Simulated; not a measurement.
Rows from a G0W0 calculation on WSSe/WSSe (bilayer of trigonal-prismatic sheets) (G0W0 on PBE, plane waves, PAW; PAW set soft_1; 6×6×1 mesh, 556 empty bands, screening to 75 eV, PAW set soft_1 files), in eV. Spin-orbit coupling is left out.

| row | k | band | start | Σx | Σc at the solution | Vxc |
| --- | --- | --- | --- | --- | --- | --- |
| A | (0.167, 0.167, 0.000) | c1 | -3.372 | -13.106 | -3.458 | -16.965 |
| B | (0.167, 0.167, 0.000) | c2 | -3.074 | -13.555 | -3.597 | -17.611 |
| C | Γ | c1 | -2.157 | -13.858 | -3.917 | -18.335 |
| D | Γ | v1 | -4.398 | -19.153 | 0.746 | -18.335 |
| E | (0.167, 0.167, 0.000) | v1 | -5.702 | -19.331 | 1.377 | -17.803 |
| F | Γ | v2 | -5.494 | -18.225 | 0.993 | -17.063 |

Give the quasiparticle energies and the shift of each level.

The quasiparticle equation reads E = start + Σx + Σc(E) − Vxc.

| row | E (eV) | shift (eV) |
| --- | --- | --- |
| A | -2.971 | +0.401 |
| B | -2.615 | +0.458 |
| C | -1.597 | +0.560 |
| D | -4.470 | −0.071 |
| E | -5.853 | −0.150 |
| F | -5.663 | −0.169 |

The gap over the computed points goes from 1.03 eV to 1.50 eV.

Limits: not at the basis limit; coarse mesh for a sheet; no spin-orbit coupling.

The run (G0W0, PBE, WSeS, 6 atoms, k-mesh 6×6×1, cutoff 420 eV, 556 empty bands, screening cutoff 75 eV, contour deformation) took 11 min on 4 threads of Arm Neoverse V1, shared host.

[Runs of the session that timed out or met a known fault of the program may be left out.]

[Cells called generated may have been cut or substituted from an entry of the Crystallography Open Database or the Materials Project.]

[Hosts, paths, dates, database ids (printed as entryN), source tags and the programs' standing remarks are cut or masked in the printed files.]
